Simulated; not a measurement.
**Phonons of Al-Ir stack of (111) layers**

Question: is the lattice of Al-Ir stack of (111) layers stable, and if so, what are its coupling constant and resistivity?

Calculated with an electronic-structure code; DFT PBEsol, scalar-relativistic, plane waves, PAW; PAW set soft_1.

Most raw output is cut from this account.

### 1. The structure

The cell holds 2 atoms: 1 Al and 1 Ir. Its edges and angles: a = 2.715 Å, b = 2.715 Å, c = 13.217 Å, α = 90.0°, β = 90.0°, γ = 120.0°. Vacuum lies along c.

### 2. Rough relaxation

Large forces or a large pressure at the start call for a first relaxation with loose thresholds.

File input.yaml:

```yaml
crystal:
  lattice:
    - [2.71529, 0.0, 0.0]
    - [-1.35765, 2.35151, 0.0]
    - [0.0, 0.0, 13.21703]
  atoms:
    - { symbol: Al, position: [0.0, 0.0, 0.41612995] }
    - { symbol: Ir, position: [0.33333333, 0.66666667, 0.58387005] }
  periodic: [true, true, false]
kpoints:
  mp_grid: { grid: [9, 9, 1] }
hamiltonian:
  xc: pbesol
  pseudopotentials: { kind: paw, paw: { folder: soft_1 }, xc_functional: pbe }
scf:
  occupations: { method: gaussian, width: 0.1 }
output:
  forces: true
  stress: true
  eigenvalues: true
relax:
  adjacent_minimum: "off"
  f_tol: 0.05
  max_steps: 80
  cell: { stress_2d_tol: 0.02 }
```

Run with:

```console
dft run input.yaml --threads 4 --pin off --max-ram 20480MiB --backend cpu --events-out ev --progress --plain --runs-dir out
```

It took 11 s on 4 threads of Arm Neoverse V2, shared host; peak memory 0.45 GiB; 39 s of CPU time.

The steps of the relaxation:

```tsv
step	energy less that of the first step (eV)	largest force component (eV/Å)	volume (Å³)
1	0.0000	1.0940	180.28
2	-0.0891	0.5929	170.96
3	-0.1342	0.1716	175.84
4	-0.1368	0.0708	175.87
5	-0.1382	0.0114	176.63
6	-0.1386	0.0055	177.58
7	-0.1386	0.0001	177.67
8*	-0.1385	0.0001	177.67
```

Relaxation steps marked * repeat the geometry before them on a plane-wave basis chosen anew for their cell, so energy and pressure can jump there.

The run keeps the 6 symmetry operations that it works with, so distortions that break them were not tested.

```tsv
cell as run	before	after	change
a (Å)	2.715	2.696	-0.7 %
b (Å)	2.715	2.696	-0.7 %
```

The atoms that moved most (Å, along periodic axes as changes of fractional coordinates times the final cell, across vacuum about the mean position):

```tsv
atom	dx	dy	dz	length
Al1	0.000	0.000	0.106	0.106
Ir2	0.000	0.000	-0.106	0.106
```

Final coordinates:

```xyz
2
Lattice="2.6956 0.0000 0.0000 -1.3478 2.3344 0.0000 0.0000 0.0000 28.2341" Properties=species:S:1:pos:R:3
Al    0.0000    0.0000    5.6062
Ir    0.0000    1.5563    7.6109
```

This step gave:

```yaml
metallic_on_mesh: yes
gap_on_the_k_mesh: 0 eV
```

The relaxation ends with a largest force component of 8.9e-5 eV/Å.

### 3. Relaxation

The structure is brought to rest under this functional.

input.yaml, the sections that differ from step 2:

```yaml
crystal:
  lattice:
    - [2.6955906812, 2.8658e-06, 0.0]
    - [-1.3477978224, 2.3344485752, 0.0]
    - [0.0, 0.0, 28.2340518678]
  atoms:
    - { symbol: Al, position: [0.0, 0.0, 0.1985607966] }
    - { symbol: Ir, position: [0.3333333333, 0.6666666667, 0.269562945] }
  periodic: [true, true, false]
kpoints:
  mp_grid: { grid: [12, 12, 1] }
output:
  forces: true
  stress: true
  eigenvalues: true
  write_density: true
  write_potential: true
  elf: true
  volumetric_format: npy
relax:
  adjacent_minimum: "off"
  f_tol: 0.005
  max_steps: 80
  cell: { stress_2d_tol: 0.02 }
# hamiltonian, scf: as in step 2
```

Wall time 9.1 s (4 threads); peak memory 0.45 GiB.

Relaxation path:

```tsv
step	energy less that of the first step (eV)	largest force component (eV/Å)	volume (Å³)
1	0.0000	0.1112	177.67
2	-0.0011	0.0326	178.29
3	-0.0012	0.0050	178.51
4	-0.0012	0.0008	178.51
5	-0.0012	0.0008	178.51
```

The log counts 1 steps on a newly chosen plane-wave basis, not all of them marked here; energy and pressure can jump at such steps.

```tsv
cell as run	before	after	change
a (Å)	2.696	2.702	+0.2 %
b (Å)	2.696	2.702	+0.2 %
```

The relaxed structure:

```xyz
2
Lattice="2.7020 0.0000 0.0000 -1.3510 2.3400 0.0000 0.0000 0.0000 28.2341" Properties=species:S:1:pos:R:3
Al    0.0000    0.0000    5.6151
Ir    0.0000    1.5600    7.6020
```

ELF in the ca plane at fractional y = 0.667, with atoms of Ir within 0.2 Å of it. It is the smooth field of the valence electrons, not physical close to the nuclei.

Ten even steps from '0' (0.00) to '9' (0.74), each cell a mean:
```
00000000013689854554444432100000000000000000
00000000013689954554444432100000000000000000
00000000012589976654455432100000000000000000
00000000002478876656777532100000000000000000
00000000002467876656767531100000000000000000
00000000002467876656767531100000000000000000
00000000002478876656777532100000000000000000
00000000012589976655555432100000000000000000
```
Columns run along c (16.0 Å, from fractional 0.00 to 0.57 of the cell), rows up along a (2.7 Å). Atoms in or near the plane, at fractional coordinates: Ir at (0.27, 0.33).

Valence density in the ca plane at fractional y = 0.667, with atoms of Ir within 0.2 Å of it. It is the smooth field of the valence electrons, not physical close to the nuclei.

Ten steps, logarithmic in the rise over the least value, from '0' (0.0 e/Å³) to '9' (9.2 e/Å³), each cell a mean:
```
00000000000012222233443210000000000000000000
00000000000012222233443210000000000000000000
00000000000012222334565321000000000000000000
00000000000011222346887521000000000000000000
00000000000011222358999631000000000000000000
00000000000011222358999631000000000000000000
00000000000011222346898521000000000000000000
00000000000012222334665321000000000000000000
```
Columns run along c (16.0 Å, from fractional 0.00 to 0.57 of the cell), rows up along a (2.7 Å). Atoms in or near the plane, at fractional coordinates: Ir at (0.27, 0.33).

Electrostatic potential energy in the ca plane at fractional y = 0.667, with atoms of Ir within 0.2 Å of it. With pseudopotentials it is smooth inside the atoms' cores, unlike the true potential.

Ten even steps from '0' (-58 eV) to '9' (0 eV), each cell a mean:
```
99999999999998766788888999999999999999999999
99999999999998766788888999999999999999999999
99999999999998777887546899999999999999999999
99999999999999888874001689999999999999999999
99999999999999988861000389999999999999999999
99999999999999988861000389999999999999999999
99999999999999888873001589999999999999999999
99999999999998777887435899999999999999999999
```
Columns run along c (16.0 Å, from fractional 0.00 to 0.57 of the cell; values clipped at the 3rd and 97th percentile), rows up along a (2.7 Å). Atoms in or near the plane, at fractional coordinates: Ir at (0.27, 0.33).

The relaxation ends with a largest force component of 7.6e-4 eV/Å.

### 4. Relaxing tightly for phonons

Residual forces and stress shift phonon frequencies, so the cell is relaxed again, with tight thresholds and the mesh and smearing of this input.

input.yaml, the sections that differ from step 3:

```yaml
crystal:
  lattice:
    - [2.7019565755, 2.8725e-06, 0.0]
    - [-1.3509807754, 2.339961598, 0.0]
    - [0.0, 0.0, 28.2340518678]
  atoms:
    - { symbol: Al, position: [0.0, 0.0, 0.1988754248] }
    - { symbol: Ir, position: [0.3333333333, 0.6666666667, 0.2692483168] }
  periodic: [true, true, false]
scf:
  occupations: { method: methfessel_paxton, width: 0.2 }
relax:
  adjacent_minimum: "off"
  f_tol: 0.001
  max_steps: 60
  cell: { stress_2d_tol: 0.002 }
# kpoints, hamiltonian, output: as in step 3
```

Wall time 8 s (4 threads); peak memory 0.46 GiB.

Little changed from the start: no atom moved by 0.005 Å and no cell edge by 0.1 %.

Electrostatic potential energy in the ca plane at fractional y = 0.667, with atoms of Ir within 0.2 Å of it. With pseudopotentials it is smooth inside the atoms' cores, unlike the true potential.

Ten even steps from '0' (-58 eV) to '9' (0 eV), each cell a mean:
```
99999999999998766788888999999999999999999999
99999999999998766788888999999999999999999999
99999999999998777887546899999999999999999999
99999999999999888874001689999999999999999999
99999999999999988861000389999999999999999999
99999999999999988861000389999999999999999999
99999999999999888873001589999999999999999999
99999999999998777887435899999999999999999999
```
Columns run along c (16.0 Å, from fractional 0.00 to 0.57 of the cell; values clipped at the 3rd and 97th percentile), rows up along a (2.7 Å). Atoms in or near the plane, at fractional coordinates: Ir at (0.27, 0.33).

Valence density in the ca plane at fractional y = 0.667, with atoms of Ir within 0.2 Å of it. It is the smooth field of the valence electrons, not physical close to the nuclei.

Ten steps, logarithmic in the rise over the least value, from '0' (0.0 e/Å³) to '9' (9.2 e/Å³), each cell a mean:
```
00000000000012222233443210000000000000000000
00000000000012222233443210000000000000000000
00000000000012222334565321000000000000000000
00000000000011222346887521000000000000000000
00000000000011222358999631000000000000000000
00000000000011222358999631000000000000000000
00000000000011222346898521000000000000000000
00000000000012222334665321000000000000000000
```
Columns run along c (16.0 Å, from fractional 0.00 to 0.57 of the cell), rows up along a (2.7 Å). Atoms in or near the plane, at fractional coordinates: Ir at (0.27, 0.33).

ELF in the ca plane at fractional y = 0.667, with atoms of Ir within 0.2 Å of it. It is the smooth field of the valence electrons, not physical close to the nuclei.

Values, 5 rows by 16 columns, each cell a mean:
```
0.00 0.00 0.01 0.14 0.62 0.52 0.38 0.32 0.31 0.13 0.02 0.00 0.00 0.00 0.00 0.00
0.00 0.00 0.01 0.13 0.58 0.58 0.44 0.37 0.33 0.13 0.02 0.00 0.00 0.00 0.00 0.00
0.00 0.00 0.01 0.09 0.46 0.58 0.45 0.54 0.43 0.11 0.02 0.00 0.00 0.00 0.00 0.00
0.00 0.00 0.00 0.09 0.44 0.57 0.44 0.51 0.44 0.11 0.02 0.00 0.00 0.00 0.00 0.00
0.00 0.00 0.01 0.11 0.54 0.60 0.46 0.45 0.36 0.12 0.02 0.00 0.00 0.00 0.00 0.00
```
Columns run along c (16.0 Å, from fractional 0.00 to 0.57 of the cell), rows up along a (2.7 Å). Atoms in or near the plane, at fractional coordinates: Ir at (0.27, 0.33).

### 5. Lattice stability: q 2×2×1, k 6×6×1

Before any scattering is computed, the phonons show whether the structure is a minimum.

input.yaml, the sections that differ from step 4:

```yaml
crystal:
  lattice:
    - [2.7027076732, 2.8733e-06, 0.0]
    - [-1.3513563249, 2.3406120673, 0.0]
    - [0.0, 0.0, 28.2340518678]
  atoms:
    - { symbol: Al, position: [0.0, 0.0, 0.1989206208] }
    - { symbol: Ir, position: [0.3333333333, 0.6666666667, 0.2692031208] }
  periodic: [true, true, false]
kpoints:
  mp_grid: { grid: [6, 6, 1] }
output:
  eigenvalues: true
phonons:
  method: dfpt
  qmesh: [2, 2, 1]
  temperatures: { t_max: 1000, t_step: 50 }
  qpath:
    path:
      - [0.0, 0.0, 0.0]
      - [0.5, 0.0, 0.0]
      - [0.33333333, 0.33333333, 0.0]
      - [0.0, 0.0, 0.0]
    npoints: 10
# hamiltonian, scf: as in step 4
# relax: removed
```

Run time: 14 s. Hardware: 4 threads; peak memory 0.67 GiB; 52 s of CPU time.

This step gave:

```yaml
share_of_imaginary_modes_in_the_plain_interpolation_between_solved_wavevectors: 0.1761
highest_frequency_solved_or_plainly_interpolated: 402.4 cm⁻¹
```

Solved on the 2×2×1 mesh alone; all other wavevectors are interpolated. The phonon branches at the labelled points (cm⁻¹):

```tsv
point	branch 1	branch 2	branch 3	branch 4	branch 5	branch 6
Γ	0	0	0	130	130	272
halfway	-93	41	83	196	265	299
M	-136	64	115	245	260	402
halfway	-117	59	90	261	286	389
K	-62	-45	55	261	349	352
halfway	-95	34	86	224	264	318
Γ	0	0	0	130	130	272
```

Lowest modes at the softest wavevector of the mesh. Modes at q = (0.000, 0.500, 0.000), with each element's share of the kinetic energy (negative means imaginary):

```tsv
mode	frequency (cm⁻¹)	Al %	Ir %
1	-135.5	2	98
2	64.0	2	98
3	114.8	2	98
4	245.2	98	2
5	260.4	97	3
6	402.4	99	1
```

Displacements in mode 1 (-135.5 cm⁻¹), the largest set to 1, in the home cell:
```
Al1  0.00 -0.04 -0.42
Ir2  0.00 -1.00  0.14
```

Displacements in mode 6 (402.4 cm⁻¹), the largest set to 1, in the home cell:
```
Al1  0.00  1.00  0.00
Ir2  0.00 -0.01 -0.04
```

Among the solved wavevectors the lowest mode, translations apart, is -136 cm⁻¹, imaginary.

### 6. Phonons by linear response: q 3×3×1, k 9×9×1

An imaginary mode on so few k-points may come from the sampling, so the phonons are repeated with another q and k mesh.

input.yaml: that of step 5 with these lines changed.

```diff
@@ -10,3 +10,3 @@
 kpoints:
-  mp_grid: { grid: [6, 6, 1] }
+  mp_grid: { grid: [9, 9, 1] }
 hamiltonian:
@@ -20,3 +20,3 @@
   method: dfpt
-  qmesh: [2, 2, 1]
+  qmesh: [3, 3, 1]
   temperatures: { t_max: 1000, t_step: 50 }
```

Run time: 48 s. Hardware: 4 threads; peak memory 0.88 GiB; 3.1 min of CPU time.

This step gave:

```
share of imaginary modes in the plain interpolation between solved wavevectors : 0.0113
highest frequency, solved or plainly interpolated                              : 394.6 cm⁻¹
```

Solved on the 3×3×1 mesh alone; all other wavevectors are interpolated. Phonon branches along the path, in cm⁻¹:

```tsv
point	branch 1	branch 2	branch 3	branch 4	branch 5	branch 6
Γ	0	0	0	133	133	273
halfway	43	105	142	208	271	318
M	93	102	169	230	276	395
halfway	93	96	146	244	270	375
K	99	100	104	260	263	352
halfway	53	112	145	225	274	331
Γ	0	0	0	133	133	273
```

Lowest modes at the softest wavevector of the mesh. Modes at q = (-0.333, 0.333, 0.000), with each element's share of the kinetic energy:

```tsv
mode	frequency (cm⁻¹)	Al %	Ir %
1	67.1	8	92
2	110.5	2	98
3	160.3	6	94
4	224.5	98	2
5	278.2	88	12
6	359.7	97	3
```

Displacements in mode 1 (67.1 cm⁻¹), the largest set to 1, in the home cell (x, y, z of the real part, then of the imaginary part):
```
Al1 -0.18  0.10  0.70 -0.17  0.10 -0.30
Ir2 -0.06  0.04  0.98  0.03 -0.02  0.17
```

Displacements in mode 3 (160.3 cm⁻¹), the largest set to 1, in the home cell (x, y, z of the real part, then of the imaginary part):
```
Al1 -0.06  0.03 -0.69 -0.10  0.06 -0.37
Ir2  0.98 -0.56  0.12 -0.21  0.12  0.11
```

The modes has structure finer than the step of the table below, so its rows give means over 20 cm⁻¹, whole bins alone (the curve runs from -22.6 to 416 cm⁻¹). Peaks (cm⁻¹: height): Al 231.0: 0.0320, 275.1: 0.0635, 360.6: 0.0223; Ir 107.0: 0.0514, 151.1: 0.0256, 275.1: 0.00777.

Phonopy on the run's constants, 21x21x1 mesh, Gaussian sigma 3.1 cm⁻¹. Modes against wavenumber; means over each step; values in 1/cm⁻¹/cell:

```tsv
wavenumber (cm⁻¹)	Al	Ir
0	3.1e-4	0.00222
20	5.1e-4	0.00384
40	8.0e-4	0.00675
60	9.8e-4	0.0102
80	0.00131	0.0209
100	0.00137	0.0458
120	5.6e-4	0.0154
140	0.00283	0.0163
160	0.00404	0.0183
180	0.00352	0.00111
200	0.00562	2.2e-4
220	0.0135	3.7e-4
240	0.0222	5.4e-4
260	0.0187	0.00119
280	0.0309	0.00381
300	0.00368	4.3e-4
320	0.00374	2.4e-4
340	0.00534	2.0e-4
360	0.0163	4.1e-4
380	0.0113	2.1e-4
400	0.00228	3.6e-5
```

No LO-TO term; unit eigenvectors of the mass-weighted matrix. The modes at Γ (shares of kinetic energy by element, %):

```tsv
mode	frequency (cm⁻¹)	symmetry	Al %	Ir %
1	0.0	unnamed	12	88
2	0.0	unnamed	12	88
3	0.0	unnamed	12	88
4	132.7	E	88	12
5	132.7	E	88	12
6	272.8	A1	88	12
```

Displacements in mode 5 (132.7 cm⁻¹), the largest set to 1:
```
Al1  1.00 -0.26  0.00
Ir2 -0.14  0.04  0.00
```

Displacements in mode 6 (272.8 cm⁻¹), the largest set to 1:
```
Al1  0.00  0.00  1.00
Ir2  0.00  0.00 -0.14
```

Among the solved wavevectors the lowest mode, translations apart, is 67.1 cm⁻¹, so these are real on this k mesh. This mesh lacks the wavevector at which the coarser one was unstable.

### 7. Resistivity: q 3×3×1, k 9×9×1, scattering 18×18×1

Phonons, couplings and the Boltzmann equation in one run.

input.yaml: that of step 6 with these lines changed.

```diff
@@ -29 +29,4 @@
     npoints: 10
+  electrical_resistivity:
+    mesh: [18, 18, 1]
+    temperatures: [20.0, 50.0, 77.0, 100.0, 150.0, 200.0, 300.0, 400.0, 600.0, 800.0]
```

Elapsed: 60 s, on 4 threads; peak memory 1.6 GiB.

The run ended with an error.

The program's message: “electrical resistivity: the phonon self-energy gives or leaves a mode of imaginary frequency on the scattering mesh, on its own coarse k mesh or nearer the zone's centre than that mesh's first points: …”

The self-energy step leaves a mode imaginary somewhere between the solved wavevectors, and the run stops; that can be an artefact of the interpolation at long waves.

### 8. Electron–phonon run: phonons by Fourier interpolation alone

The run is repeated with Fourier-interpolated phonons, which need no self-energy step.

input.yaml: that of step 7 with these lines changed.

```diff
@@ -32 +32,2 @@
     temperatures: [20.0, 50.0, 77.0, 100.0, 150.0, 200.0, 300.0, 400.0, 600.0, 800.0]
+  electron_occupations: "off"
```

The job ended after 41 s (4 threads; peak memory 0.89 GiB).

The run ended with an error.

The program's message: “electrical resistivity: the mode of lowest frequency at the wavevector [0.0000, 0.0556, 0.0000] is imaginary, -12.58 cm⁻¹ (written negative): every mode at the wavevectors of the force constants' own …”

The run stops because a mode is imaginary on the scattering mesh, where no scattering rate is defined; denser k meshes, other smearings and, between solved wavevectors, finer q meshes show whether the instability is real.

### 9. Resistivity: q 6×6×1, k 18×18×1, scattering 24×24×1

The next rung changes the q mesh, which sets the reach of the force constants and couplings; the k mesh of the density and its response; the scattering mesh, which samples the Fermi surface.

input.yaml: that of step 8 with these lines changed.

```diff
@@ -10,3 +10,3 @@
 kpoints:
-  mp_grid: { grid: [9, 9, 1] }
+  mp_grid: { grid: [18, 18, 1] }
 hamiltonian:
@@ -20,3 +20,3 @@
   method: dfpt
-  qmesh: [3, 3, 1]
+  qmesh: [6, 6, 1]
   temperatures: { t_max: 1000, t_step: 50 }
@@ -30,4 +30,3 @@
   electrical_resistivity:
-    mesh: [18, 18, 1]
+    mesh: [24, 24, 1]
     temperatures: [20.0, 50.0, 77.0, 100.0, 150.0, 200.0, 300.0, 400.0, 600.0, 800.0]
-  electron_occupations: "off"
```

Elapsed: 7.6 min, on 4 threads; peak memory 1.9 GiB.

The run ended with an error.

The program's message: “electrical resistivity: the phonon self-energy gives or leaves a mode of imaginary frequency on the scattering mesh, on its own coarse k mesh or nearer the zone's centre than that mesh's first points: …”

The self-energy step leaves a mode imaginary somewhere between the solved wavevectors, and the run stops; that can be an artefact of the interpolation at long waves.

### 10. Coupling and resistivity: phonons by Fourier interpolation alone

input.yaml: that of step 9 with these lines changed.

```diff
@@ -32 +32,2 @@
     temperatures: [20.0, 50.0, 77.0, 100.0, 150.0, 200.0, 300.0, 400.0, 600.0, 800.0]
+  electron_occupations: "off"
```

It took 6.7 min on 4 threads; peak memory 1.9 GiB.

The run ended with an error.

The program's message: “electrical resistivity: the mode of lowest frequency at the wavevector [0.0000, 0.0417, 0.0000] is imaginary, -5.72 cm⁻¹ (written negative): every mode at the wavevectors of the force constants' own s …”

The run stops because a mode is imaginary on the scattering mesh, where no scattering rate is defined; denser k meshes, other smearings and, between solved wavevectors, finer q meshes show whether the instability is real.

### 11. Results

* phonon run of the rows without a label of their own: PBEsol, q 3×3×1, k 9×9×1
* softest mode on the q mesh: 67.1 cm⁻¹ at q = (-0.333, 0.333, 0)
* highest frequency, solved or plainly interpolated: 395 cm⁻¹

In words: The two phonon runs disagree on stability; they sample different wavevectors on different k meshes. Spin–orbit coupling, left out here, matters for Ir. The PAW files were made for PBE; under other functionals the run regenerates their frozen core. The structure was built by hand as an ordered model, and its stability against other phases was not tested.

[Logs are printed without paths, hosts, clocks, repeated set-up lines and the standing remarks that a program may print on its own settings, such as how far it seeks lower states.]

[Hosts, paths, dates, database ids (printed as entryN), source tags and the programs' standing remarks are cut or masked in the printed files.]
